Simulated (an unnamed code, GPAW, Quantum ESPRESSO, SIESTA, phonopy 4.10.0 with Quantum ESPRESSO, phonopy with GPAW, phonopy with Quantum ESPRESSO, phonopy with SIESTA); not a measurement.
# VSi (Pm-3m): frozen phonons in the unit cell

Is this structure of VSi (Pm-3m) stable at the zone centre, and do the programs agree?

Main program and level: Quantum ESPRESSO 7.5; DFT PBE, plane waves, GBRV ultrasoft pseudopotentials (first level).

The structure was built from a prototype and need not be the compound's stable phase.

### Step 1. Set-up

The structure is cubic, space group Pm-3m (No. 221). Conventional cell: a = 3.010 Å, b = 3.010 Å, c = 3.010 Å, α = 90.00°, β = 90.00°, γ = 90.00°. Nearest to Si lie 8 V at 2.61 Å. Nearest to V lie 8 Si at 2.61 Å. Farther neighbours are not listed.

Coordinates:

```cif
data_structure
_symmetry_space_group_name_H-M 'P 1'
_symmetry_Int_Tables_number 1
_cell_length_a 3.0098
_cell_length_b 3.0098
_cell_length_c 3.0098
_cell_angle_alpha 90.000
_cell_angle_beta 90.000
_cell_angle_gamma 90.000
_cell_volume 27.27
loop_
_atom_site_label
_atom_site_type_symbol
_atom_site_fract_x
_atom_site_fract_y
_atom_site_fract_z
_atom_site_occupancy
Si1 Si 0.00000 0.00000 0.00000 1
V2 V 0.50000 0.50000 0.50000 1
```

### Step 2. A first look

A cheap run with smearing and empty bands tells whether the crystal has a gap, which sets the smearing width and the k meshes later on.

This step: DFT PBE, scalar-relativistic, plane waves, PAW; PAW set soft_1 (unnamed code).

input.yaml reads:

```yaml
crystal:
  lattice:
    - [3.00978288, 0.0, 0.0]
    - [0.0, 3.00978288, 0.0]
    - [0.0, 0.0, 3.00978288]
  atoms:
    - { symbol: Si, position: [0.0, 0.0, 0.0] }
    - { symbol: V, position: [0.5, 0.5, 0.5] }
kpoints:
  mp_grid: { grid: [6, 6, 6] }
hamiltonian:
  xc: pbe
  pseudopotentials: { kind: paw, paw: { folder: soft_1 } }
scf:
  occupations: { method: gaussian, width: 0.1 }
output:
  forces: true
  stress: true
  eigenvalues: true
```

Run with:

```console
> dft run input.yaml --threads 2 --pin off --max-ram 5120MiB --backend cpu --events-out ev --progress --plain --runs-dir out
```

Numbers of over 12 decimals in the logs are rounded to 6 here.

What it wrote:

```text
Engine: dft, aarch64-unknown-linux-gnu
Pseudopotentials: kind: paw
Pseudopotential: Si, paw, valence charge 4, recommended cutoff 420 eV (normal), soft_1/Si.paw
Pseudopotential: V, paw, valence charge 13, recommended cutoff 420 eV (normal), soft_1/V.paw
Functional definition: PBE
  parameter kappa = 0.804
  parameter beta = 0.066725
  exchange = pbe_x(kappa = kappa, mu = beta*pi^2/3)
  correlation = pbe_c(beta = beta)
Crystal: 2 atoms, lattice volume = 27.265 Å³
Basis set: ecut = 420 eV, 515 PW (Γ), exchange–correlation on 48×48×48 points (8 copies of the dense FFT grid, shifted against one another)
Bands: 13, of which v1, the nominal top of the filled ones, is band 9 counted from 1 (8 counted from 0)
Symmetry: 48 space group operations
Space group: Pm-3m (ITA 221), of the structure as read, at distance tolerance 3.0e-5 Å
k-points: 20 of 216
Non-local potential: Si, projectors of the file, l = 0: 2, l = 1: 2, l = 2: 1
[...]
E_aug_tail   = 0.001076  (compensation charges beyond the density's cutoff)
  E_ewald      = -1455.142196
  E_smearing   = -0.004741  (= −TS)
  E_closure    = 0.000000  (closes the sum)
  Σ components = -3548.460988   (vs F -3548.460988, Δ=0.00e0)
--- Forces (eV/Å), atoms counted from 1 ---
  atom   1  Si    -0.00000000     0.00000000    -0.00000000
  atom   2  V      0.00000000     0.00000000     0.00000000
  max |Σ_I F_I| component: 2.25e-29 eV/Å
--- Stress (GPa, compression-positive) ---
       -6.319791       0.000000       0.000000
        0.000000      -6.319791       0.000000
        0.000000       0.000000      -6.319791
  P = ⅓ Tr σ = -6.3198 GPa (-63.198 kbar)
--- Band table (eV; the first three rows and the last of 20) ---
  k-point 0: bands = [... 5 lower, 11.9957, 11.9957, 15.2964, 15.2964, 15.2964, 16.8524, 16.8524, 16.8524]
  k-point 1: bands = [... 5 lower, 11.3609, 12.2085, 14.4537, 14.4537, 15.3525, 15.9326, 18.0434, 18.0434]
  k-point 2: bands = [... 5 lower, 9.1520, 12.6976, 13.5751, 13.5751, 15.4676, 16.0418, 20.0301, 20.0301]
  k-point 19: bands = [... 5 lower, 9.4613, 9.4613, 11.1004, 16.3638, 16.3638, 16.7722, 16.7722, 16.7722]
[key lines of the parts left out:]
SCF converged after 6 iterations
Free energy (F): -3548.460988 eV
Fermi energy:    14.033675 eV
```

Run time: 0.4 s. Hardware: 2 threads of Arm Neoverse V2, shared host; peak memory 0.26 GiB.

Numbers from this step:

```yaml
pressure: -6.320 GPa
volume_per_atom: 13.63 Å³
gap_on_the_k_mesh: 0 eV
```

No gap opens on this mesh, so smearing is kept; the start stands at -6.3 GPa.

### Step 3. The level's own cell, Quantum ESPRESSO PBE

A level has its own equilibrium cell, which is sought here; levels that aren't relaxed below take the first one's cell. Plane waves with GBRV ultrasoft potentials: the basis doesn't move with the atoms and converges with the cutoff.

This step: DFT PBE, plane waves, GBRV ultrasoft pseudopotentials (Quantum ESPRESSO 7.5).

relax.py reads:

```python
import os
import numpy as np
from ase.io import read, write
from ase.calculators.espresso import Espresso, EspressoProfile
from ase.constraints import FixSymmetry
from ase.optimize import BFGS
from ase.filters import FrechetCellFilter

def calculator(label):
    return Espresso(profile=EspressoProfile(command='mpirun -n 2 pw.x -nk 2', pseudo_dir=os.path.abspath('pseudo')), directory=label,
                    pseudopotentials={'Si': 'Si.upf', 'V': 'V.upf'}, kpts=(14, 14, 14),
                    input_data=dict(ecutwfc=54.0, ecutrho=324.0, occupations='smearing', smearing='fd', degauss=0.00735, conv_thr=1e-10,
                                    mixing_beta=0.7, electron_maxstep=200, tprnfor=True, tstress=True))

atoms = read('POSCAR')
atoms.set_constraint(FixSymmetry(atoms, symprec=1e-3))
atoms.calc = calculator('relax')
opt = BFGS(FrechetCellFilter(atoms), trajectory='relax.traj')
if not opt.run(fmax=0.002, steps=80):
    raise RuntimeError('relaxation not converged')
print('cell', atoms.cell.cellpar().round(4), 'volume per atom', round(atoms.get_volume() / len(atoms), 4))
```

POSCAR reads:

```
Si V 
 1.0000000000000000
     3.0097828799999999    0.0000000000000000    0.0000000000000000
     0.0000000000000000    3.0097828799999999    0.0000000000000000
     0.0000000000000000    0.0000000000000000    3.0097828799999999
 Si  V  
   1   1
Direct
  0.0000000000000000  0.0000000000000000  0.0000000000000000
  0.5000000000000000  0.5000000000000000  0.5000000000000000
```

Run with:

```console
> python relax.py
```

What it wrote:

```text
[clock times left out]
Step          Energy          fmax
BFGS:    0    -2104.664572        0.484750
BFGS:    1    -2104.673296        0.355693
BFGS:    2    -2104.683057        0.017744
BFGS:    3    -2104.683083        0.000289
cell [ 2.9722  2.9722  2.9722 90.     90.     90.    ] volume per atom 13.1287
```

Hardware: 2 MPI ranks.

Relaxation path:

| step | energy less that of the first step (eV) | volume (Å³) |
| --- | --- | --- |
| 1 | 0.0000 | 27.27 |
| 2 | -0.0087 | 26.98 |
| 3 | -0.0185 | 26.22 |
| 4 | -0.0185 | 26.26 |

| conventional cell, symmetrised | before | after | change |
| --- | --- | --- | --- |
| a (Å) | 3.010 | 2.972 | -1.2 % |
| b (Å) | 3.010 | 2.972 | -1.2 % |
| c (Å) | 3.010 | 2.972 | -1.2 % |
| volume (Å³/atom) | 13.63 | 13.13 | -3.7 % |

The relaxed structure:

```cif
data_structure
_symmetry_space_group_name_H-M 'P 1'
_symmetry_Int_Tables_number 1
_cell_length_a 2.9722
_cell_length_b 2.9722
_cell_length_c 2.9722
_cell_angle_alpha 90.000
_cell_angle_beta 90.000
_cell_angle_gamma 90.000
_cell_volume 26.26
loop_
_atom_site_label
_atom_site_type_symbol
_atom_site_fract_x
_atom_site_fract_y
_atom_site_fract_z
_atom_site_occupancy
Si1 Si 0.00000 0.00000 0.00000 1
V2 V 0.50000 0.50000 0.50000 1
```

Worked out from the results:

```yaml
volume_per_atom: 13.13 Å³
```

The cutoff is raised for this step, since the stress converges more slowly than the forces and a low one would shrink the cell.

### Step 4. Displaced cells, Quantum ESPRESSO PBE (own cell)

At the zone centre all cells move alike, so single atoms of the unit cell are moved, by 0.02 Å along the few directions that symmetry leaves unlike.

forces.py reads:

```python
import os
import numpy as np
from ase.io import read, write
from ase.calculators.espresso import Espresso, EspressoProfile
from glob import glob

def calculator(label):
    return Espresso(profile=EspressoProfile(command='mpirun -n 2 pw.x -nk 2', pseudo_dir=os.path.abspath('pseudo')), directory=label,
                    pseudopotentials={'Si': 'Si.upf', 'V': 'V.upf'}, kpts=(14, 14, 14),
                    input_data=dict(ecutwfc=40.0, ecutrho=240.0, occupations='smearing', smearing='fd', degauss=0.00735, conv_thr=1e-10,
                                    mixing_beta=0.7, electron_maxstep=200, tprnfor=True, tstress=False))

forces = []
for name in sorted(glob('POSCAR-*')):
    atoms = read(name, format='vasp')
    atoms.calc = calculator(name.replace('POSCAR', 'disp'))
    forces.append(atoms.get_forces())
    print(name, 'energy', round(atoms.get_potential_energy(), 6), 'eV  largest force', round(float(abs(forces[-1]).max()), 5), 'eV/A', flush=True)
np.save('forces.npy', np.array(forces))
```

POSCAR reads:

```
Si V 
 1.0000000000000000
     2.9722400999999992    0.0000000000000000    0.0000000000000000
     0.0000000000000000    2.9722400999999992    0.0000000000000000
     0.0000000000000000    0.0000000000000000    2.9722400999999992
 Si  V  
   1   1
Direct
  0.0000000000000000  0.0000000000000000  0.0000000000000000
  0.5000000000000000  0.5000000000000000  0.5000000000000000
```

displace.py reads:

```python
import phonopy
from phonopy.interface.calculator import read_crystal_structure, write_supercells_with_displacements

cell, info = read_crystal_structure('POSCAR', interface_mode='vasp')
ph = phonopy.Phonopy(cell, supercell_matrix=[1, 1, 1], primitive_matrix='P')
ph.generate_displacements(distance=0.02)
write_supercells_with_displacements('vasp', ph.supercell, ph.supercells_with_displacements)
ph.save('phonopy_disp.yaml')
print(len(ph.supercells_with_displacements), 'displaced supercells of', len(ph.supercell), 'atoms')
```

Run with:

```console
> python displace.py
> python forces.py
```

What it wrote:

```text
POSCAR-001 energy -2104.680381 eV  largest force 0.12136 eV/A
POSCAR-002 energy -2104.680382 eV  largest force 0.12129 eV/A
```

The largest force component is 0.12 eV/Å. The forces are taken at 40 Ry, well under the cutoff of the relaxation, so they carry a larger basis error.

### Step 5. Force constants by phonopy, Quantum ESPRESSO PBE (own cell)

Forces over shifts give the constants, symmetry fills in the rest, and the drift of the forces is removed so that the acoustic modes vanish at Γ.

phonons.py reads:

```python
import numpy as np
import phonopy

ph = phonopy.load('phonopy_disp.yaml', produce_fc=False, is_nac=False)
f = np.load('forces.npy')
ph.forces = f - f.mean(axis=1, keepdims=True)
ph.produce_force_constants()
ph.symmetrize_force_constants()
ph.run_qpoints([[0, 0, 0]])
print('THz', np.round(ph.qpoints.frequencies[0], 3))
ph.set_irreps([0, 0, 0], degeneracy_tolerance=0.05)
ph.show_irreps()
```

Run with:

```console
> python phonons.py
```

What it wrote:

```text
THz [-0.    -0.    -0.     9.049  9.049  9.049]

-------------------------------
  Irreducible representations
-------------------------------
q-point: [0. 0. 0.]
Point group: m-3m
Point group at q-point: m-3m

Original rotation matrices:

     1         2         3         4         5         6
 --------  --------  --------  --------  --------  --------
  1  0  0  -1  0  0   0 -1  0   0  1  0  -1  0  0   1  0  0
  0  1  0   0 -1  0   1  0  0  -1  0  0   0 -1  0   0  1  0
  0  0  1   0  0 -1   0  0  1   0  0 -1   0  0  1   0  0 -1

     7         8         9        10        11        12
 --------  --------  --------  --------  --------  --------
  0  1  0   0 -1  0   1  0  0  -1  0  0   0 -1  0   0  1  0
 -1  0  0   1  0  0   0 -1  0   0  1  0  -1  0  0   1  0  0
  0  0  1   0  0 -1   0  0 -1   0  0  1   0  0 -1   0  0  1

    13        14        15        16        17        18
 --------  --------  --------  --------  --------  --------
 -1  0  0   1  0  0   0  1  0   0 -1  0   0  0  1   0  0 -1
  0  1  0   0 -1  0   1  0  0  -1  0  0   1  0  0  -1  0  0
  0  0 -1   0  0  1   0  0 -1   0  0  1   0  1  0   0 -1  0

    19        20        21        22        23        24
 --------  --------  --------  --------  --------  --------
  0  0  1   0  0 -1   0  0  1   0  0 -1   0  0  1   0  0 -1
  0 -1  0   0  1  0  -1  0  0   1  0  0   0  1  0   0 -1  0
  1  0  0  -1  0  0   0 -1  0   0  1  0  -1  0  0   1  0  0

    25        26        27        28        29        30
 --------  --------  --------  --------  --------  --------
  0  0 -1   0  0  1   0  0 -1   0  0  1   0  0 -1   0  0  1
  1  0  0  -1  0  0   0 -1  0   0  1  0  -1  0  0   1  0  0
  0 -1  0   0  1  0  -1  0  0   1  0  0   0  1  0   0 -1  0

    31        32        33        34        35        36
 --------  --------  --------  --------  --------  --------
  0  0 -1   0  0  1   0  1  0   0 -1  0   1  0  0  -1  0  0
[...]
37        38        39        40        41        42
 --------  --------  --------  --------  --------  --------
[...]
43        44        45        46        47        48
 --------  --------  --------  --------  --------  --------
[...]
Transformation matrix:

 1.000  0.000  0.000
 0.000  1.000  0.000
 0.000  0.000  1.000

Rotation matrices after transformation matrix:

     E         i        C4        S4       C4^2       sgh
 --------  --------  --------  --------  --------  --------
[...]
C4        S4       C4^2       sgh       C2        sgd
 --------  --------  --------  --------  --------  --------
[...]
C4^2       sgh       C2        sgd       C3        S6
 --------  --------  --------  --------  --------  --------
[...]
C2        sgd       C3        S6        C4        S4
 --------  --------  --------  --------  --------  --------
[...]
C3        S6        C2        sgd       C3        S6
 --------  --------  --------  --------  --------  --------
[...]
C4        S4        C3        S6        C4        S4
 --------  --------  --------  --------  --------  --------
[...]
0  1  0   0 -1  0   0  0  1   0  0 -1   0  0  1   0  0 -1
  1  0  0  -1  0  0   1  0  0  -1  0  0   0 -1  0   0  1  0

    C3        S6        C2        sgd       C3        S6
 --------  --------  --------  --------  --------  --------
  0 -1  0   0  1  0  -1  0  0   1  0  0   0 -1  0   0  1  0
  0  0  1   0  0 -1   0  0  1   0  0 -1   0  0 -1   0  0  1
 -1  0  0   1  0  0   0  1  0   0 -1  0   1  0  0  -1  0  0

    C2        sgd       C3        S6        C4        S4
 --------  --------  --------  --------  --------  --------
 -1  0  0   1  0  0   0  1  0   0 -1  0   1  0  0  -1  0  0
  0  0 -1   0  0  1   0  0 -1   0  0  1   0  0 -1   0  0  1
  0 -1  0   0  1  0  -1  0  0   1  0  0   0  1  0   0 -1  0

Character table:

  1 (  -0.000): T1u
    ( 3,   0.0) ( 3, 180.0) ( 1,   0.0) ( 1, 180.0) ( 1, 180.0) ( 1,   0.0)
    ( 1,   0.0) ( 1, 180.0) ( 1, 180.0) ( 1,   0.0) ( 1, 180.0) ( 1,   0.0)
    ( 1, 180.0) ( 1,   0.0) ( 1, 180.0) ( 1,   0.0) ( 0,   0.0) ( 0,   0.0)
    ( 1, 180.0) ( 1,   0.0) ( 0,   0.0) ( 0,   0.0) ( 1,   0.0) ( 1, 180.0)
    ( 0,   0.0) ( 0,   0.0) ( 1, 180.0) ( 1,   0.0) ( 0,   0.0) ( 0,   0.0)
    ( 1,   0.0) ( 1, 180.0) ( 0,   0.0) ( 0,   0.0) ( 1,   0.0) ( 1, 180.0)
    ( 0,   0.0) ( 0,   0.0) ( 1, 180.0) ( 1,   0.0) ( 0,   0.0) ( 0,   0.0)
    ( 1, 180.0) ( 1,   0.0) ( 0,   0.0) ( 0,   0.0) ( 1,   0.0) ( 1, 180.0)

  4 (   9.049): T1u
    ( 3,   0.0) ( 3, 180.0) ( 1,   0.0) ( 1, 180.0) ( 1, 180.0) ( 1,   0.0)
    ( 1,   0.0) ( 1, 180.0) ( 1, 180.0) ( 1,   0.0) ( 1, 180.0) ( 1,   0.0)
    ( 1, 180.0) ( 1,   0.0) ( 1, 180.0) ( 1,   0.0) ( 0,   0.0) ( 0,   0.0)
    ( 1, 180.0) ( 1,   0.0) ( 0,   0.0) ( 0,   0.0) ( 1,   0.0) ( 1, 180.0)
    ( 0,   0.0) ( 0,   0.0) ( 1, 180.0) ( 1,   0.0) ( 0,   0.0) ( 0,   0.0)
    ( 1,   0.0) ( 1, 180.0) ( 0,   0.0) ( 0,   0.0) ( 1,   0.0) ( 1, 180.0)
    ( 0,   0.0) ( 0,   0.0) ( 1, 180.0) ( 1,   0.0) ( 0,   0.0) ( 0,   0.0)
    ( 1, 180.0) ( 1,   0.0) ( 0,   0.0) ( 0,   0.0) ( 1,   0.0) ( 1, 180.0)
```

Worked out from the results:

```
highest optical zone-centre mode (no LO-TO term) : 301.9 cm⁻¹
lowest optical zone-centre mode                  : 301.9 cm⁻¹
```

No LO-TO term; unit eigenvectors of the mass-weighted matrix. Modes at Γ, with each element's share of the kinetic energy:

```csv
mode,frequency (cm⁻¹),symmetry,Si %,V %
1,0.0,T1u,36,64
2,0.0,T1u,36,64
3,0.0,T1u,36,64
4,301.9,T1u,64,36
5,301.9,T1u,64,36
6,301.9,T1u,64,36
```

Displacements in mode 6 (301.9 cm⁻¹), the largest set to 1:
```
Si1  0.00  1.00  0.00
V2   0.00 -0.55  0.00
```

The lowest optical mode at Γ lies at 302 cm⁻¹.

### Step 6. Displaced cells, GPAW PBE

Plane waves don't move with the atoms and converge with the cutoff; the PAW setups add fixed atomic parts.

This step: DFT PBE, scalar-relativistic, plane waves, GPAW PAW setups (GPAW 26.7.0).

forces.py reads:

```python
import os
import numpy as np
from ase.io import read, write
from gpaw import GPAW, PW, FermiDirac
from glob import glob
from ase.parallel import parprint, world

def calculator(label):
    return GPAW(mode=PW(600), xc='PBE', kpts={'size': (14, 14, 14), 'gamma': True}, occupations=FermiDirac(0.1),
                convergence={'forces': 1e-4, 'density': 1e-7}, maxiter=200, txt=label + '.txt')

forces = []
for name in sorted(glob('POSCAR-*')):
    atoms = read(name, format='vasp')
    atoms.calc = calculator(name.replace('POSCAR', 'disp'))
    forces.append(atoms.get_forces())
    parprint(name, 'energy', round(atoms.get_potential_energy(), 6), 'eV  largest force', round(float(abs(forces[-1]).max()), 5), 'eV/A', flush=True)
if world.rank == 0:
    np.save('forces.npy', np.array(forces))
```

POSCAR is that of step 4.

displace.py is that of step 4.

Run with:

```console
> python displace.py
> mpirun -n 2 gpaw python forces.py
```

What it wrote:

```text
POSCAR-001 energy -14.131601 eV  largest force 0.12446 eV/A
POSCAR-002 energy -14.131601 eV  largest force 0.12446 eV/A
```

Worked out from the results:

```
net force left over, by displaced cell : 0, 0 eV/Å
```

The largest force component is 0.12 eV/Å.

[end of part 1 of 2]

[Host names and launcher messages were left out of these logs when they were recorded.]

[Logs are printed without paths, hosts, clocks, repeated set-up lines and the standing remarks that a program may print on its own settings, such as how far it seeks lower states.]

[Hosts, paths, dates, database ids (printed as entryN), source tags and the programs' standing remarks are cut or masked in the printed files.]
